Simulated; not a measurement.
# 1T-VS2 monolayer in a perpendicular field, part 2 of 2

Aim: how the 1T-VS2 monolayer screens a field along its normal, and what the field does to its bands. A positive field points along +c.

Plane-wave DFT, PBE-D3(BJ), built-in PAW.

So far. Step 2 (Relaxing the slab): The lattice constant a goes from 3.170 to 3.141 Å.

## (3) Single point, field 0

A sawtooth potential applies the field, turning back in the middle of the vacuum. With the dipole correction the typed value is the field outside the slab. The induced dipole is small, so the SCF threshold is tight.

The cell differs from the one that the last finished run ended in (c 37.448 → 20.954 Å).

Input file input.yaml:

```yaml
crystal:
  lattice:
    - [3.1407806502, 0.0, 0.0]
    - [-1.5703903251, 2.7199958308, 0.0]
    - [0.0, 0.0, 20.9536474886]
  atoms:
    - { symbol: S, position: [0.6666666667, 0.3333333333, 0.4295194908], spin: -0.01 }
    - { symbol: V, position: [0.0, 0.0, 0.5], spin: 0.19 }
    - { symbol: S, position: [0.3333333333, 0.6666666667, 0.5704805092], spin: -0.01 }
magnetization:
  spin_polarized: true
kpoints:
  mp_grid: { grid: [18, 18, 1] }
  band_path:
    path: [[0, 0, 0], [0.5, 0, 0], [0.33333333, 0.33333333, 0], [0, 0, 0]]
    npoints: 16
hamiltonian:
  xc: pbe
  dispersion: d3bj
scf:
  occupations: { method: fermi_dirac, width: 0.02585 }
  convergence: { dr2_threshold: 1.0e-10 }
efield:
  axis: 3
  dipole_correction: true
  ramp_position: 0.97
  ramp_width: 0.06
  amplitude: 0
output:
  dos: { projected: true, e_range: [-6, 5] }
  write_potential: true
  write_density: true
  volumetric_format: npy
  elf: true
```

Command:

```
dft run input.yaml --threads 2 --pin off --max-ram 3072MiB --backend cpu --events-out ev --progress --plain --runs-dir out
```

Numbers of over 12 decimals in the logs are rounded to 6 here.

What it wrote:

```text
[...]
Crystal: 3 atoms, lattice volume = 179.005 Å³
Basis set: ecut = 420 eV, 3467 PW (Γ)
Bands: 17, of which v1, the nominal top of the filled ones, is band 13 counted from 1 (12 counted from 0)
Symmetry: 6 space group operations
k-points: 37 of 324 (time reversal used)
[...]
Starting moments: Σ|m| = 0.21 μB on 3 of 3 sites
[...]
SCF iter   1: F=—  HF=-4719.281471 eV  |F-HF|=—  |Δ(HF+E_count)|=         —  Δρ=1.60e-2 (↑1.60e-2 ↓1.27e-2)  dr2=2.01e0  dr2_m=1.28e-2  M=0.042 μB ∫|m|=0.062 μB  β_m=0.40  ethr=3.10e-3  p=0.000 e·Å  D=3.23e-14 V/Å  ΔV_dip=-0.00 eV  dr2_dipole=1.52e-8  V_vac-E_F(+/−)=5.92/5.92 eV  ⟨swp⟩=10.8  Hψ=9279  notcnv=0
[...]
efield: sawtooth ramp at fractional position 0.9700 (set: `efield.ramp_position`, or a place that a band, a saddle search or an elastic batch's reference lends), width 0.0600; the density the first Hamiltonian is built on has a dipole p = 0.000 e·Å; the dipole correction subtracts the counter field D = 3.23e-14 V/Å, which shifts the + side's vacuum level by -0.00 eV against the − side's; the planar-averaged density in the ramp window peaks in size at 1.2e-6 e/Å³
[...]
SCF iter   2: F=—  HF=-4719.395580 eV  |F-HF|=—  |Δ(HF+E_count)|=   1.14e-1  Δρ=7.93e-3 (↑7.76e-3 ↓7.93e-3)  dr2=4.41e-1  dr2_m=4.48e-4  M=0.139 μB ∫|m|=0.159 μB  β_m=0.41  ethr=3.10e-3  p=-0.000 e·Å  D=-7.22e-6 V/Å  ΔV_dip=0.00 eV  dr2_dipole=3.29e-9  V_vac-E_F(+/−)=5.41/5.41 eV  ⟨swp⟩=2.2  Hψ=2587  notcnv=0  defer=6
density mixer auto → msr1: a metal under ldos (density of states about μ 1.00 of a free-electron gas's, 12 screened modes)
SCF iter   3: F=—  HF=-4719.927129 eV  |F-HF|=—  |Δ(HF+E_count)|=   5.32e-1  Δρ=5.88e-3 (↑3.33e-3 ↓5.88e-3)  dr2=8.40e-2  dr2_m=1.79e-2  M=0.298 μB ∫|m|=0.335 μB  β_m=0.70  ethr=1.76e-3  p=-0.000 e·Å  D=-7.91e-6 V/Å  ΔV_dip=0.00 eV  dr2_dipole=1.85e-9  V_vac-E_F(+/−)=5.15/5.15 eV  ⟨swp⟩=2.0  Hψ=2066  notcnv=0  defer=6
[...]
SCF iter  12: F=-4720.031674 eV  HF=-4720.031674 eV  |F-HF|=3.64e-12  |Δ(HF+E_count)|=  8.37e-11  Δρ=3.70e-8 (↑2.92e-8 ↓3.70e-8)  dr2=2.83e-12  dr2_m=1.09e-12  M=0.397 μB ∫|m|=0.511 μB  ethr=1.00e-12  p=0.000 e·Å  D=3.69e-8 V/Å  ΔV_dip=-0.00 eV  dr2_dipole=6.74e-16  V_vac-E_F(+/−)=5.44/5.44 eV  ⟨swp⟩=1.9  Hψ=3836  notcnv=0
SCF 1 converged in 12 iterations: F = -4720.031674 eV  dr2 = 2.83e-12
[...]
NSCF: frozen V_eff on 49 k-points
efield: sawtooth ramp at fractional position 0.9700 (kept from the solve that this one continues, or follows in the run), width 0.0600; the density the first Hamiltonian is built on has a dipole p = 0.000 e·Å; the dipole correction subtracts the counter field D = 3.69e-8 V/Å, which shifts the + side's vacuum level by -0.00 eV against the − side's; the planar-averaged density in the ramp window peaks in size at 1.4e-6 e/Å³
SCF converged after 12 iterations
Magnetization: 0.3967 μB (12.6984 up, 12.3016 down)
Absolute magnetization: 0.5112 μB (∫|ρ↑−ρ↓|, with the PAW one-centre terms)
[...]
Per-site moments (μB) at R_I (Å): [(-0.016063, 0.964684), (0.351762, 0.964684), (-0.016063, 0.964684)]
Free energy (F): -4720.031674 eV
[...]
Internal energy: -4720.028457 eV  (E = F + TS)
E sigma→0 (E₀):  -4720.030066 eV
Entropy (-TS):   -0.003217 eV (-1.072 meV/atom)
Fermi energy:    -1.232651 eV
Dipole field:    D = -0.000000 V/Å  (p = -0.000000 e·Å, saw-weighted, corrected)
Work function:   Φ+ = 5.4418 eV   Φ− = 5.4418 eV
Levels:          The Fermi level and band energies are counted from a zero that moves with the ramp; work functions are not
[...]
--- Band table (eV; the first three rows and the last of 74) ---
  k-point 0 ↑: bands = [... 9 lower, -3.4994, -1.5258, -1.5258, -1.3321, -0.6630, -0.6630, 2.1876, 2.1876]
  k-point 1 ↑: bands = [... 9 lower, -3.2935, -1.7589, -1.6747, -1.3841, -0.5977, -0.5404, 2.0035, 2.1463]
  k-point 2 ↑: bands = [... 9 lower, -3.0337, -2.3883, -1.9646, -1.4419, -0.4873, -0.3307, 1.6016, 2.0493]
  k-point 36 ↓: bands = [... 9 lower, -4.7101, -4.1785, -4.1785, -0.0349, -0.0349, 0.0049, 1.6842, 1.6842]
```

Wall time 15 s (2 threads of Intel Xeon Platinum 8488C (Sapphire Rapids), shared host); peak memory 0.62 GiB.

In the SCF lines HF is the Harris–Foulkes energy and dr2 the Hartree energy of the density residual, in eV; the loop may stop once dr2 is under the threshold and the program's other checks hold. Hψ counts applications of the Hamiltonian.

Numbers from this step:

```
energy at zero smearing   : -4720.0301 eV
total moment              : 0.3967 μB
site moments              : -0.01606, 0.3518, -0.01606 μB
work function, upper face : 5.442 eV
dipole along the normal   : -6.54e-11 e·Å
```

Running mean over a fixed 2.8 Å (it still follows the layers) of the planar mean; the ramp of the sawtooth is left out. Table of electron's electrostatic potential energy less the Fermi level by z:

```tsv
z (Å)	electron's electrostatic potential energy less the Fermi level (eV)
3.0	5.44
3.5	5.44
4.0	5.44
4.5	5.44
5.0	5.44
5.5	5.43
6.0	5.41
6.5	5.27
7.0	4.59
7.5	2.58
8.0	0.102
8.5	-2.13
9.0	-4.69
9.5	-7.15
10.0	-8.16
10.5	-8.21
11.0	-8.14
11.5	-6.97
12.0	-4.44
12.5	-1.92
13.0	0.329
13.5	2.80
14.0	4.70
14.5	5.29
15.0	5.41
15.5	5.43
16.0	5.44
16.5	5.44
17.0	5.44
17.5	5.44
18.0	5.44
```

The density of states has structure finer than the step of the table below, so its rows give means over 0.25 eV, whole bins alone (the curve runs from -6 to 1.99 eV). Peaks (eV: height): total -4.950: 11.0, -3.660: 5.70, -2.640: 5.45, -2.420: 6.49, 0.860: 10.6, 1.250: 15.3, 1.690: 6.88; up -4.980: 4.64, -3.660: 4.48, -3.490: 3.49, -3.050: 2.70, -2.750: 3.19, 0.860: 10.1, 1.250: 4.46; down -4.950: 9.04, -3.520: 3.70, -2.640: 4.29, -2.420: 4.71, 0.200: 3.38, 1.250: 10.9, 1.690: 6.88.

The density of states by energy, zero at the Fermi level; means over each step; values in states/eV a cell:

```tsv
energy (eV)	total	up	down
-5.75	0.833	0.425	0.408
-5.50	1.36	0.726	0.631
-5.25	1.55	0.748	0.805
-5.00	4.83	2.23	2.60
-4.75	2.73	1.36	1.38
-4.50	1.46	0.776	0.681
-4.25	1.50	0.638	0.861
-4.00	1.88	1.08	0.799
-3.75	3.06	1.88	1.18
-3.50	3.13	1.27	1.86
-3.25	2.53	1.34	1.20
-3.00	3.85	1.95	1.90
-2.75	3.78	1.83	1.95
-2.50	3.11	1.37	1.74
-2.25	2.46	1.20	1.26
-2.00	2.11	1.06	1.05
-1.75	2.20	1.08	1.11
-1.50	1.95	0.975	0.973
-1.25	1.50	0.734	0.766
-1.00	0.681	0.361	0.320
-0.75	0.806	0.578	0.228
-0.50	1.31	0.808	0.501
-0.25	2.02	1.35	0.669
0.00	1.50	0.628	0.876
0.25	1.79	0.459	1.33
0.50	0.827	0.332	0.495
0.75	3.28	2.77	0.511
1.00	4.28	2.55	1.73
1.25	5.60	2.36	3.24
1.50	1.33	0.0594	1.27
1.75	2.17	0	2.17
```

Projected DOS per atom over height of the atomic layer and energy from the Fermi level. Layers: S V S from below.

Ten even steps from '_' (0.07 states/eV) to '@' (3.92 states/eV), each cell a mean:
```
__::__
__--__
..@@..
..++..
__::__
__--__
__--__
__..__
______
..__..
::__::
::__::
--::--
::--::
::..::
::::::
......
..__..
::..::
--..--
..__..
______
```
Columns: height of the atomic layer (Å) from 9 to 12.0; rows upwards: energy from the Fermi level (eV) from -5.96 to 1.96.

Projected DOS per atom, spin up over height of the atomic layer and energy from the Fermi level. Layers: S V S from below.

Ten even steps from '_' (0.00 states/eV) to '@' (1.92 states/eV), each cell a mean:
```
______
__::__
..@@..
::%%::
__..__
__::__
__==__
__::__
__..__
......
::..::
::..::
--::--
------
::::::
::::::
......
......
::..::
--..--
......
______
```
Columns: height of the atomic layer (Å) from 9 to 12.0; rows upwards: energy from the Fermi level (eV) from -5.96 to 1.96.

Projected DOS per atom, spin down over height of the atomic layer and energy from the Fermi level. Layers: S V S from below.

Ten even steps from '_' (0.06 states/eV) to '@' (2.00 states/eV), each cell a mean:
```
__++__
__++__
..@@..
__..__
__::__
__--__
__..__
______
______
..__..
::__::
::__::
--::--
::::::
......
::::::
..__..
..__..
::..::
--..--
______
______
```
Columns: height of the atomic layer (Å) from 9 to 12.0; rows upwards: energy from the Fermi level (eV) from -5.96 to 1.96.

Deep bands are left out, so band numbers here count from the lowest band kept and differ from the log's. Electronic bands along the path, in eV, zero at the Fermi level; # counts the bands kept:

```tsv
point	up #5	up #6	up #7	up #8	down #5	down #6	down #7	down #8
Γ	-0.29	-0.29	-0.10	0.57	0.09	0.09	0.31	0.53
halfway	-1.68	-1.27	-0.57	0.99	-1.66	-1.14	-0.21	1.34
M	-2.46	-1.17	-1.00	0.85	-2.43	-1.19	-0.68	1.25
halfway	-2.85	-2.56	0.05	0.94	-2.80	-2.52	0.34	1.31
K	-3.01	-3.01	0.77	0.86	-2.95	-2.95	1.20	1.20
halfway	-2.57	-1.55	-0.09	0.70	-2.46	-1.52	0.31	0.92
Γ	-0.29	-0.29	-0.10	0.57	0.09	0.09	0.31	0.53
```

Site moment by atom:

```tsv
atom	site moment (μB)
S1	-0.016
V2	0.352
S3	-0.016
```

Spin density in the ca plane at fractional y = 0.000, with atoms of V within 0.2 Å of it.

Ten even steps from '0' (-0.01 e/Å³) to '9' (0.42 e/Å³), each cell a mean:
```
00000000000000000000001375210000000000000000
00000000000000000000000011000000000000000000
00000000000000000000000000000000000000000000
00000000000000000000000000000000000000000000
00000000000000000000000000000000000000000000
00000000000000000000000000000000000000000000
00000000000000000000001132100000000000000000
00000000000000000000002598410000000000000000
```
Columns run along c (16.0 Å, from fractional 0.08 to 0.85 of the cell), rows up along a (3.1 Å). Atoms in or near the plane, at fractional coordinates: V at (0.50, 0.00).

Valence density in the ca plane at fractional y = 0.000, with atoms of V within 0.2 Å of it. It is the smooth field of the valence electrons, not physical close to the nuclei.

Ten steps, logarithmic in the rise over the least value, from '0' (0 e/Å³) to '9' (14 e/Å³), each cell a mean:
```
00000000000000000001124798621100000000000000
00000000000000000011223465322110000000000000
00000000000000000012332222233221000000000000
00000000000000000122332212233321000000000000
00000000000000000012332222233321000000000000
00000000000000000012222333222210000000000000
00000000000000000001123687522110000000000000
00000000000000000000124899621100000000000000
```
Columns run along c (16.0 Å, from fractional 0.08 to 0.85 of the cell), rows up along a (3.1 Å). Atoms in or near the plane, at fractional coordinates: V at (0.50, 0.00).

Electrostatic potential energy in the ca plane at fractional y = 0.000, with atoms of V within 0.2 Å of it. With pseudopotentials it is smooth inside the atoms' cores, unlike the true potential.

Ten even steps from '0' (-28 eV) to '9' (4 eV), each cell a mean:
```
99999999999999999999972000058999999999999999
99999999999999999999886100378899999999999999
99999999999999999998777766777789999999999999
99999999999999999987567888875679999999999999
99999999999999999987667777776689999999999999
99999999999999999998877423677889999999999999
99999999999999999999874000168999999999999999
99999999999999999999971010058999999999999999
```
Columns run along c (16.0 Å, from fractional 0.08 to 0.85 of the cell; values clipped at the 3rd and 97th percentile), rows up along a (3.1 Å). Atoms in or near the plane, at fractional coordinates: V at (0.50, 0.00).

The work function of the upper face is 5.44 eV.

## (4) Single point, field 0.1 V/Å

input.yaml, as its differences from that of step 3:

```diff
@@ -27,5 +27,4 @@
   ramp_width: 0.06
-  amplitude: 0
+  amplitude: 0.1
 output:
-  dos: { projected: true, e_range: [-6, 5] }
   write_potential: true
@@ -33,2 +32 @@
   volumetric_format: npy
-  elf: true
```

What it wrote:

```text
[...]
Crystal: 3 atoms, lattice volume = 179.005 Å³
Basis set: ecut = 420 eV, 3467 PW (Γ)
Bands: 17, of which v1, the nominal top of the filled ones, is band 13 counted from 1 (12 counted from 0)
Symmetry: 6 space group operations
k-points: 37 of 324 (time reversal used)
[...]
Starting moments: Σ|m| = 0.21 μB on 3 of 3 sites
[...]
k-point 0 ↑: bands = [... 9 lower, -3.4998, -1.5262, -1.5262, -1.3325, -0.6634, -0.6634, 2.1872, 2.1872]
  k-point 1 ↑: bands = [... 9 lower, -3.2940, -1.7593, -1.6751, -1.3844, -0.5981, -0.5408, 2.0031, 2.1459]
  k-point 2 ↑: bands = [... 9 lower, -3.0342, -2.3887, -1.9650, -1.4422, -0.4878, -0.3311, 1.6011, 2.0489]
  k-point 36 ↓: bands = [... 9 lower, -4.7105, -4.1892, -4.1685, -0.0356, -0.0350, 0.0046, 1.6820, 1.6855]
[key lines of the parts left out:]
SCF converged after 13 iterations
Magnetization: 0.3967 μB (12.6984 up, 12.3016 down)
Free energy (F): -4720.032854 eV
Fermi energy:    -1.233030 eV
Dipole field:    D = 0.023855 V/Å  (p = 0.023598 e·Å, saw-weighted, corrected)
```

Wall time 15 s (2 threads); peak memory 0.65 GiB; 29 s of CPU time.

The dipole is 0.0236 e·Å.

## (5) Single point, field -0.1 V/Å

input.yaml, as its differences from that of step 4:

```diff
@@ -27,3 +27,3 @@
   ramp_width: 0.06
-  amplitude: 0.1
+  amplitude: -0.1
 output:
```

What it wrote:

```text
[...]
Crystal: 3 atoms, lattice volume = 179.005 Å³
Basis set: ecut = 420 eV, 3467 PW (Γ)
Bands: 17, of which v1, the nominal top of the filled ones, is band 13 counted from 1 (12 counted from 0)
Symmetry: 6 space group operations
k-points: 37 of 324 (time reversal used)
[...]
Starting moments: Σ|m| = 0.21 μB on 3 of 3 sites
[...]
k-point 0 ↑: bands = [... 9 lower, -3.4998, -1.5262, -1.5262, -1.3325, -0.6634, -0.6634, 2.1872, 2.1872]
  k-point 1 ↑: bands = [... 9 lower, -3.2940, -1.7593, -1.6751, -1.3844, -0.5981, -0.5408, 2.0031, 2.1459]
  k-point 2 ↑: bands = [... 9 lower, -3.0342, -2.3887, -1.9650, -1.4422, -0.4878, -0.3311, 1.6011, 2.0489]
  k-point 36 ↓: bands = [... 9 lower, -4.7105, -4.1892, -4.1685, -0.0356, -0.0350, 0.0046, 1.6820, 1.6855]
[key lines of the parts left out:]
SCF converged after 13 iterations
Magnetization: 0.3967 μB (12.6984 up, 12.3016 down)
Free energy (F): -4720.032854 eV
Fermi energy:    -1.233030 eV
Dipole field:    D = -0.023855 V/Å  (p = -0.023598 e·Å, saw-weighted, corrected)
```

Run time: 15 s. Hardware: 2 threads; peak memory 0.65 GiB; 29 s of CPU time.

The dipole is -0.0236 e·Å.

## (6) Response, atoms held

This step: plane-wave DFT, PBE-D3(BJ), built-in PAW; response to a field along the normal, atoms held.

The dipoles give the slope, and the difference of two potentials shows where the field is screened.

This step gave:

```
equivalent conductor thickness p/(ε₀AE) : 4.998 Å
distance between the outer atoms        : 2.954 Å
```

The dipole of the cell by applied field:

```tsv
applied field (V/Å)	dipole of the cell (e·Å)
-0.1000	-0.0236
0.0000	0
0.1000	0.0236
```

The total moment stays at 0.397 μB for applied field from -0.1 to 0.1 V/Å.

Local field over the applied field, running mean. From the potentials at -0.1 and 0.1 V/Å; running mean over 2.5 Å. Local field over applied field against z:

z (Å), local field over applied field and a bar:
```
     4.07      1.000 ##############################
     4.37      0.999 ##############################
     4.80      0.998 ##############################
     5.09      0.996 ##############################
     5.53      0.990 ##############################
     5.82      0.981 #############################
     6.11      0.965 #############################
     6.55      0.917 ###########################
     6.84      0.862 ##########################
     7.13      0.784 #######################
     7.57      0.640 ###################
     7.86      0.537 ################
     8.29      0.379 ###########
     8.59      0.278 ########
     8.88      0.192 #####
     9.31      0.101 ##
     9.60      0.068 #
     9.89      0.049 #
    10.33      0.033 
    10.62      0.033 
    11.06      0.049 #
    11.35      0.068 #
    11.64      0.101 ##
    12.08      0.192 #####
    12.37      0.278 ########
    12.66      0.379 ###########
    13.10      0.537 ################
    13.39      0.640 ###################
    13.82      0.784 #######################
    14.11      0.862 ##########################
    14.41      0.917 ###########################
    14.84      0.965 #############################
    15.13      0.981 #############################
    15.42      0.990 ##############################
    15.86      0.996 ##############################
    16.15      0.998 ##############################
    16.59      0.999 ##############################
    16.88      1.000 ##############################
```

Electrons, planar mean, per unit field. Table of induced electron density by z:

z (Å), induced electron density (e/Å³ per V/Å) and a bar from the least value:
```
      4.5    0.00000 ###############
      5.0    0.00001 ###############
      5.5    0.00004 ###############
      6.0    0.00013 ###############
      6.5    0.00037 ################
      7.0    0.00099 ###################
      7.5    0.00235 ########################
      8.0    0.00378 ##############################
      8.5    0.00220 ########################
      9.0    0.00075 ##################
      9.5    0.00049 #################
     10.0   -0.00074 ############
     10.5    0.00005 ###############
     11.0    0.00072 ##################
     11.5   -0.00063 ############
     12.0   -0.00072 ############
     12.5   -0.00248 #####
     13.0   -0.00370 
     13.5   -0.00219 ######
     14.0   -0.00091 ###########
     14.5   -0.00033 ##############
     15.0   -0.00011 ##############
     15.5   -0.00004 ###############
     16.0   -0.00001 ###############
     16.5    0.00000 ###############
```

By hand: between -0.1 and 0.1 V/Å the dipole changes by 0.04720 e·Å, a slope of 0.2360 e·Å²/V. A perfect conductor of thickness t has p = ε₀AEt, so t = 180.95 × 0.2360 / 8.543 = 5.00 Å (e/ε₀ = 180.95 V·Å, A in Å²).

The induced dipole is that of a conductor 5.00 Å thick.

## (7) What came out

| Item | Value |
| --- | --- |
| gap without field | none |
| work function, upper face | 5.44 eV |
| equivalent conductor thickness, atoms held | 5.00 Å |

What this shows: The induced dipole equals that of a perfect conductor 5.00 Å thick, while the outer atoms lie 2.95 Å apart. There is no gap over 0.03 eV, with or without the field. For an open d or f shell that can be the fault of a semilocal functional without a Hubbard term. The magnetic order is the one reached from the typed start; other orders were not compared.

[Logs are printed without paths, hosts, clocks, repeated set-up lines and the standing remarks that a program may print on its own settings, such as how far it seeks lower states.]

[Hosts, paths, dates, database ids (printed as entryN), source tags and the programs' standing remarks are cut or masked in the printed files.]

[Maps of the electrostatic potential energy from the program leave out the sawtooth potential of an applied field or a dipole correction, so their vacuum need not be flat; planar profiles and work functions include it.]

[The density of states shown here was stored with 400 of the rows of the run's finer table, so its peaks can read low, often by over a quarter, or be missed, and its means over a window can be off by a tenth or more.]
